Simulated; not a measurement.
# Al22Cr5 (Cr on 19 % of the Al sites, one arrangement): core-level shifts, part 2 of 3

What do XPS lines of Al22Cr5 (Cr on 19 % of the Al sites, one arrangement) look like, site by site?

DFT, r2SCAN, plane-wave PAW, default files, scalar-relativistic.

So far: The structure; Relaxing the atoms. The relaxed cell has a, b, c = 11.706, 11.851, 11.885 Å (conventional setting).

In doubt: warnings of the run leave room for a lower electronic state, so energies may not be the lowest and differences between runs may mislead.

**3. Valence states**

The base run gives the projected DOS, from which the spectra are built.

input.yaml

```yaml
crystal:
  lattice:
    - [0.0, 5.852980599, 5.9426403995]
    - [5.9252716276, 0.0, 5.9426403995]
    - [5.9252716276, 5.852980599, 0.0]
  atoms:
    - { symbol: Al, position: [-0.0059969906, 0.0028909556, 0.001312688] }
    - { symbol: Al, position: [-0.0038217258, 0.0001875949, 0.3331457384] }
    - { symbol: Al, position: [0.0023530969, 0.0003198486, 0.6643135698] }
    - { symbol: Al, position: [-0.0075976418, 0.3541579051, -0.0208245718] }
    - { symbol: Al, position: [0.0053772558, 0.3344005122, 0.3269606854] }
    - { symbol: Cr, position: [0.0013428625, 0.3214758943, 0.6653238041], spin: 3.0 }
    - { symbol: Al, position: [-0.00567878, 0.6643445045, -0.0056870617] }
    - { symbol: Al, position: [-0.0023221622, 0.6609878866, 0.3470213372] }
    - { symbol: Cr, position: [0.0101025272, 0.6767691939, 0.6565641394], spin: 3.0 }
    - { symbol: Al, position: [0.33340512, 0.006372648, -0.0010671789] }
    - { symbol: Al, position: [0.3395845515, 0.0062512182, 0.3270821152] }
    - { symbol: Al, position: [0.3397059813, 7.17867e-05, 0.6612894109] }
    - { symbol: Cr, position: [0.3305999651, 0.3362385156, -0.0029051823], spin: 3.0 }
    - { symbol: Al, position: [0.3324527112, 0.3277012651, 0.3342139555] }
    - { symbol: Al, position: [0.3196453295, 0.339020395, 0.6689888288] }
    - { symbol: Al, position: [0.3362242889, 0.660669676, 0.001793347] }
    - { symbol: Al, position: [0.3336531819, 0.6690197636, 0.3330134848] }
    - { symbol: Al, position: [0.3335209282, 0.6628449408, 0.6704883925] }
    - { symbol: Al, position: [0.6610345984, -0.0008806221, 0.0056320682] }
    - { symbol: Cr, position: [0.669571849, -0.0027333682, 0.3360667015], spin: 3.0 }
    - { symbol: Al, position: [0.6723537283, -0.0136880039, 0.6723454467] }
    - { symbol: Al, position: [0.6642277147, 0.3308943813, 0.002438952] }
    - { symbol: Al, position: [0.6648733197, 0.3320206453, 0.3304423777] }
    - { symbol: Al, position: [0.6653539786, 0.3315399863, 0.6726636573] }
    - { symbol: Cr, position: [0.6548092276, 0.6680095292, 0.0118574391], spin: 3.0 }
    - { symbol: Al, position: [0.6677338455, 0.6720439225, 0.3332615466] }
    - { symbol: Al, position: [0.6874912385, 0.6590690248, 0.6742643085] }
magnetization:
  spin_polarized: true
kpoints:
  mp_grid: { grid: [4, 4, 4] }
scf:
  occupations: { method: fermi_dirac, width: 0.08 }
  n_extra_bands: 27
hamiltonian:
  xc: r2scan
  pseudopotentials: { kind: paw }
output:
  forces: true
  stress: true
  dos:
    projected:
      site_lists:
        Al: [0, 1, 2, 3, 4, 6, 7, 9, 10, 11, 13, 14, 15, 16, 17, 18, 20, 21, 22, 23, 25, 26]
        Cr: [5, 8, 12, 19, 24]
    de: 0.05
    e_range: [-30, 12]
    method: { smearing: { sigma: 0.1, scheme: gaussian } }
```

Started as:

```console
$ dft run input.yaml --threads 4 --pin off --max-ram 14336MiB --backend cpu --events-out ev --progress --plain --runs-dir out
```

Numbers of over 12 decimals in the logs are rounded to 6 here.

What it wrote:

```text
[...]
Crystal: 27 atoms, lattice volume = 412.187 Å³
Basis set: ecut = 500 eV, 10477 PW (Γ), exchange–correlation on 256×256×256 points (64 copies of the dense FFT grid, shifted against one another)
Bands: 95, of which v1, the nominal top of the filled ones, is band 68 counted from 1 (67 counted from 0)
Symmetry: 4 space group operations
[...]
k-points: 18 of 64 (time reversal used)
[...]
Starting moments: Σ|m| = 15 μB on 5 of 27 sites
[...]
SCF iter   1: F=—  HF=-28806.616214 eV  |F-HF|=—  |Δ(HF+E_count)|=         —  Δρ=5.72e-2 (↑5.72e-2 ↓3.64e-2)  dr2=3.90e1  dr2_τ=1.95e-1  dr2_m=5.84e-1  M=12.903 μB ∫|m|=14.790 μB  β_m=1.00  ethr=3.10e-3  ⟨swp⟩=7.4  Hψ=15622  notcnv=0
[...]
SCF iter  18: F=-28804.128902 eV  HF=-28804.128902 eV  |F-HF|=4.34e-8  |Δ(HF+E_count)|=   2.16e-8  Δρ=1.99e-6 (↑1.27e-6 ↓1.99e-6)  dr2=6.63e-8  dr2_τ=3.67e-10  dr2_m=1.16e-9  M=13.966 μB ∫|m|=17.926 μB  ethr=4.39e-12  ⟨swp⟩=9.8  Hψ=14115  notcnv=0
SCF 1 converged in 18 iterations: F = -28804.128902 eV  dr2 = 6.63e-8
[...]
this state was not tested for a lower state beside it, because the mixer in use, unlike msr1, does not test its closes by its own steps (another_mixer; see scf.mixing.algorithm and scf.lower_state_search)
SCF converged after 18 iterations
Magnetization: 13.9665 μB (74.9832 up, 61.0168 down)
Absolute magnetization: 17.9488 μB (∫|ρ↑−ρ↓|, with the PAW one-centre terms)
[...]
Per-site moments (μB) at R_I (Å): [(-0.053510, 1.126826), (-0.025229, 1.113077), (-0.051019, 1.111727), (-0.033421, 1.104219), (-0.039432, 1.126202), (2.742598, 1.111727), (-0.027438, 1.104219), (-0.027438, 1.104219), (2.735677, 1.112591), (-0.039432, 1.126202), (0.00430738, 1.112951), (-0.039432, 1.126202), (2.866806, 1.123941), (-0.023388, 1.112951), (-0.027438, 1.104219), (-0.053510, 1.126826), (-0.051019, 1.111727), (-0.025229, 1.113077), (-0.023388, 1.112951), (2.866806, 1.123941), (-0.027438, 1.104219), (-0.051742, 1.129939), (-0.053510, 1.126826), (-0.053510, 1.126826), (2.742598, 1.111727), (-0.039432, 1.126202), (-0.033421, 1.104219)]
Free energy (F): -28804.128902 eV
[...]
Internal energy: -28803.888937 eV  (E = F + TS)
E sigma→0 (E₀):  -28804.008920 eV
Entropy (-TS):   -0.239965 eV (-8.888 meV/atom)
Fermi energy:    9.707188 eV
[...]
--- Forces (eV/Å), atoms counted from 1 ---
  atom   1  Al    -0.00064606    -0.00077073     0.00066314
  atom   2  Al     0.00000000     0.00009397    -0.00069342
  atom   3  Al     0.00170050     0.00000000    -0.00034712
  atom   4  Al     0.00000000     0.00017085     0.00004589
  atom   5  Al     0.00074654    -0.00076404     0.00023330
  atom   6  Cr    -0.00048813     0.00000000    -0.00141739
  atom   7  Al     0.00000179    -0.00068903     0.00021693
  atom   8  Al    -0.00000179     0.00068903     0.00021693
  atom   9  Cr     0.00000000     0.00000000    -0.00042706
  atom  10  Al    -0.00074654    -0.00076404     0.00023330
  atom  11  Al     0.00000000     0.00000000    -0.00121663
  atom  12  Al     0.00074654     0.00076404     0.00023330
  atom  13  Cr     0.00000000    -0.00115664    -0.00019796
  atom  14  Al    -0.00003803     0.00000000     0.00113628
  atom  15  Al    -0.00000179    -0.00068903     0.00021693
  atom  16  Al     0.00064606     0.00077073     0.00066314
  atom  17  Al    -0.00170050     0.00000000    -0.00034712
  atom  18  Al     0.00000000    -0.00009397    -0.00069342
  atom  19  Al     0.00003803     0.00000000     0.00113628
  atom  20  Cr     0.00000000     0.00115664    -0.00019796
  atom  21  Al     0.00000179     0.00068903     0.00021693
  atom  22  Al     0.00000000     0.00000000     0.00013893
  atom  23  Al     0.00064606    -0.00077073     0.00066314
  atom  24  Al    -0.00064606     0.00077073     0.00066314
  atom  25  Cr     0.00048813     0.00000000    -0.00141739
  atom  26  Al    -0.00074654     0.00076404     0.00023330
  atom  27  Al     0.00000000    -0.00017085     0.00004589
  max |Σ_I F_I| component: 1.25e-6 eV/Å
--- Stress (GPa, compression-positive) ---
       -0.008461       0.000000       0.000000
        0.000000       0.003177       0.000000
        0.000000       0.000000       0.009041
  P = ⅓ Tr σ = 0.0013 GPa (0.013 kbar)
--- Band table (eV; the first three rows and the last of 36) ---
  k-point 0 ↑: bands = [... 64 lower, 8.2653, 8.5137, 8.6882, 8.6998, 8.8917, 9.1065, 9.1709, 9.2469, ... 23 higher]
  k-point 1 ↑: bands = [... 64 lower, 8.3206, 8.3777, 8.4351, 8.6045, 8.6422, 8.9525, 9.0819, 9.1039, ... 23 higher]
  k-point 2 ↑: bands = [... 64 lower, 8.3328, 8.3728, 8.4150, 8.4966, 8.5611, 8.6797, 8.7811, 8.9836, ... 23 higher]
  k-point 17 ↓: bands = [... 64 lower, 9.9438, 10.1691, 10.2946, 10.8088, 11.1517, 11.3288, 11.3809, 11.4063, ... 23 higher]
```

The job ended after 5.7 min (4 threads of Intel Xeon at 2.50GHz (Skylake/Cascade Lake), shared host; peak memory 2.9 GiB).

The column dr2 measures how far the density is from self-consistency, as an energy; F and HF (Harris–Foulkes) agree once it is small.

Numbers from this step:

```yaml
pressure: 0.001252 GPa
zero_of_energy: Fermi level
share_of_occupied_states_in_no_projected_shell: 0.0139 of the occupied states in the window
dos_at_the_fermi_level: 11.85 states/eV/cell
```

The DOS has structure finer than the step of the table below, so its rows give means over 0.5 eV, whole bins alone (the curve runs from -13.4 to 2.42 eV). Peaks (eV: height): total -1.98: 19.1, -1.38: 19.8, -0.68: 14.1, 1.32: 15.8; Al 3p -4.08: 6.79, -3.27: 6.55, -2.17: 6.54, -1.07: 6.49; Cr 3d -1.98: 10.8, -1.38: 10.8, 1.32: 5.88, 2.33: 6.88; Al 3s -9.78: 2.45, -8.07: 2.60, -6.38: 2.58, 1.32: 2.58; Cr 4s -11.38: 0.372, -10.88: 0.483, -9.78: 0.369, 1.93: 0.380.

* holds the states left over by the projection beside any projected weight of its own. Table of DOS by E, zero at the Fermi level; means over each step; values in states/eV/cell:

```tsv
E (eV)	total	Al 3p	Cr 3d	Al 3s	Cr 4s	Cr 4p*
-12.5	0	0	0	0	0	0
-12.0	0.00775	1.1e-4	0	0.00572	0.00191	1.1e-5
-11.5	0.887	0.146	3.4e-4	0.568	0.171	0.00181
-11.0	2.49	0.877	0.00383	1.30	0.294	0.00872
-10.5	2.66	1.26	0.0114	1.18	0.188	0.0134
-10.0	3.50	1.84	0.0251	1.40	0.227	0.0209
-9.5	3.22	1.83	0.0341	1.21	0.118	0.0241
-9.0	5.48	3.23	0.0857	1.90	0.218	0.0446
-8.5	3.39	2.05	0.0736	1.11	0.117	0.0299
-8.0	6.28	3.88	0.192	1.99	0.157	0.0599
-7.5	5.80	3.62	0.227	1.72	0.170	0.0557
-7.0	4.83	3.00	0.259	1.42	0.105	0.0499
-6.5	7.68	4.84	0.450	2.12	0.186	0.0812
-6.0	6.84	4.22	0.465	1.93	0.144	0.0832
-5.5	6.33	3.92	0.517	1.66	0.152	0.0807
-5.0	8.79	5.27	1.07	2.19	0.136	0.114
-4.5	9.40	5.84	1.29	1.98	0.169	0.128
-4.0	9.96	6.27	1.92	1.50	0.129	0.134
-3.5	10.8	6.09	2.96	1.45	0.150	0.146
-3.0	10.8	5.47	3.62	1.36	0.182	0.153
-2.5	14.7	6.00	6.99	1.31	0.213	0.209
-2.0	18.0	6.11	9.95	1.45	0.205	0.283
-1.5	18.1	6.14	9.73	1.66	0.254	0.335
-1.0	13.9	5.74	6.00	1.55	0.233	0.388
-0.5	12.5	5.53	4.42	1.80	0.262	0.491
0.0	11.2	4.69	4.16	1.64	0.243	0.508
0.5	13.0	5.32	4.84	1.94	0.232	0.681
1.0	13.2	5.16	4.74	2.22	0.245	0.790
1.5	13.3	4.85	5.09	2.24	0.238	0.898
2.0	12.4	3.83	5.33	2.02	0.319	0.888
```

This run's widths, added to any smearing of the DOS itself: Gaussian 0.6 eV, Lorentzian 0.05 eV plus 0.05 an eV of depth. Intensity against binding energy, zero at the Fermi level; values in % of the maximum within 13 eV:

```tsv
binding energy (eV)	21.2 eV	150 eV	1486.7 eV	5414.7 eV	8047.8 eV
-1	0.949	0.980	1.31	1.79	1.89
0	24.8	25.6	34.4	47.3	50.0
1	71.1	72.0	81.7	94.1	96.4
2	97.8	97.8	97.3	92.9	91.3
3	44.8	46.4	59.4	75.8	78.8
4	24.5	27.0	48.0	75.9	81.4
5	14.4	16.9	45.1	86.7	95.4
6	8.63	11.0	38.8	81.0	90.1
7	5.98	7.97	31.9	68.6	76.5
8	4.70	6.68	31.7	70.7	79.2
9	3.27	4.93	27.8	64.4	72.7
10	2.21	3.45	22.8	55.3	63.0
11	1.20	2.08	16.5	42.2	48.5
12	-	0.574	4.18	10.7	12.3
13	-	0.233	1.24	2.99	3.40
```

Maxima picked by a test of local sharpness, so broad peaks and shoulders can be missing; peaks within 0.45 eV of a curve's cut are left out. Valence peaks, by row:

```tsv
photon energy (eV)	binding energy (eV)	height (% of the maximum within 13 eV)	main shell	its share (%)
21.2	1.75	100	Cr 3d	96.25
150	1.75	100	Cr 3d	93.1
1487	8.95	27.82	Al 3s	77.31
1487	7.7	32.75	Al 3s	73.79
1487	6.2	39.32	Al 3s	69.79
1487	1.6	100	Cr 3d	65.13
5415	9	64.51	Al 3s	85.62
5415	7.75	72.47	Al 3s	85.78
5415	6.25	82.69	Al 3s	85.26
5415	4.8	88.18	Al 3s	82.71
5415	1.4	100	Al 3s	59.93
8048	9	72.78	Al 3s	85.98
8048	7.75	81.14	Al 3s	86.79
8048	6.25	91.98	Al 3s	86.83
8048	4.8	96.76	Al 3s	85.39
8048	1.35	100	Al 3s	68.18
8048	0.65	96.43	Al 3s	73.35
```

The intensity has structure finer than the step of the table below, so its rows give means over 1 eV, whole bins alone (the curve runs from -13.4 to 1.43 eV). Peaks (eV: height): Al K-beta -2.2: 100.0; Al K-beta, E along x -2.3: 100; Al K-beta, E along y -2.1: 104; Al K-beta, E along z -1.4: 100; Al L2,3 -9.1: 76.4, -6.4: 97.6, -5.0: 99.8, -0.6: 90.7.

Shapes are the site's partial DOS without matrix elements, which overweights lines from ligand s bands. The intensity by emission energy less the core level's binding energy, zero at the Fermi level; means over each step; values in % of the unpolarised maximum:

```tsv
emission energy less the core level's binding energy (eV)	Al K-beta	Al K-beta, E along x	Al K-beta, E along y	Al K-beta, E along z	Al L2,3	Cr L-alpha
-12	5.24	5.26	5.18	5.28	11.4	0.253
-11	14.7	14.8	14.6	14.8	44.4	0.385
-10	28.6	28.7	28.5	28.6	60.8	0.697
-9	41.5	41.6	41.4	41.6	70.7	1.31
-8	52.9	53.5	51.2	54.0	78.5	2.47
-7	60.4	61.4	57.9	61.8	78.1	4.09
-6	71.0	71.8	68.9	72.1	90.5	6.60
-5	82.7	83.1	81.8	83.4	93.9	12.5
-4	96.6	96.1	98.3	95.5	76.7	24.1
-3	96.1	95.1	99.1	93.9	67.5	48.1
-2	98.8	98.2	101	96.6	70.1	94.0
-1	92.9	91.3	94.5	92.4	81.3	72.8
0	46.3	43.5	48.1	42.6	43.4	26.6
```

Window up to 2.4 eV. Shell moments, by row:

```tsv
element	shell	occupied states an atom	centre of occupied part (eV)	rms width of occupied part (eV)	centre up to the window's top (eV)	rms width up to the window's top (eV)
Al	3s	0.8321	-5.593	3.184	-4.099	4.007
Al	3p	2.172	-4.444	2.825	-3.331	3.395
Cr	4s	0.4306	-5.668	3.651	-4.023	4.376
Cr	4p*	0.3185	-2.811	2.523	-0.503	2.717
Cr	3d	5.232	-2.217	1.483	-1.086	2.086
```

Recipe: projected DOS times atomic cross section and asymmetry factor (unpolarised light, 54.7° from the beam), occupied states only, Fermi edge at 300 K, a Lorentzian width of 0.05 eV growing by 0.05 eV per eV of binding energy, and a resolution of 0.6 eV. Curves are cut 10 eV under the photon energy, above any shell that the free atom's threshold puts out of reach, or at the lower edge of the window: 11.2 eV at 21.2 eV, 13.4 eV at 150 eV, 13.4 eV at 1486.7 eV, 13.4 eV at 5414.7 eV and 13.4 eV at 8047.8 eV. A star in tables and legends marks shells that hold the states left over by the projection (1.4 % of the filled ones), a stand-in for orbitals that the files don't project on. Matrix elements of the solid and inelastic losses aren't modelled, nor non-dipole terms, which matter above 3 keV.

Share of each shell in the spectrum's area (%), by photon energy:

```tsv
shell	21.2 eV	150 eV	1486.7 eV	5414.7 eV	8047.8 eV
Al 3s	5.0	6.9	47.8	76.4	80.0
Al 3p	6.0	11.9	14.3	6.8	4.9
Cr 4s	0.2	0.3	3.3	8.4	10.1
Cr 3d	88.7	80.8	34.1	7.9	4.5
```

The largest force component on a free atom is 0.002 eV/Å, so the atoms are at rest for these settings too. At the Fermi level the DOS is 11.85 states/eV a cell, and on the broadened curves Al 3p holds 42 % of the total there.

[end of part 2 of 3]

[Logs are printed without paths, hosts, clocks, repeated set-up lines and the standing remarks that a program may print on its own settings, such as how far it seeks lower states.]

[Hosts, paths, dates, database ids (printed as entryN), source tags and the programs' standing remarks are cut or masked in the printed files.]

[Maps of the electrostatic potential energy from the program leave out the sawtooth potential of an applied field or a dipole correction, so their vacuum need not be flat; work functions include it.]
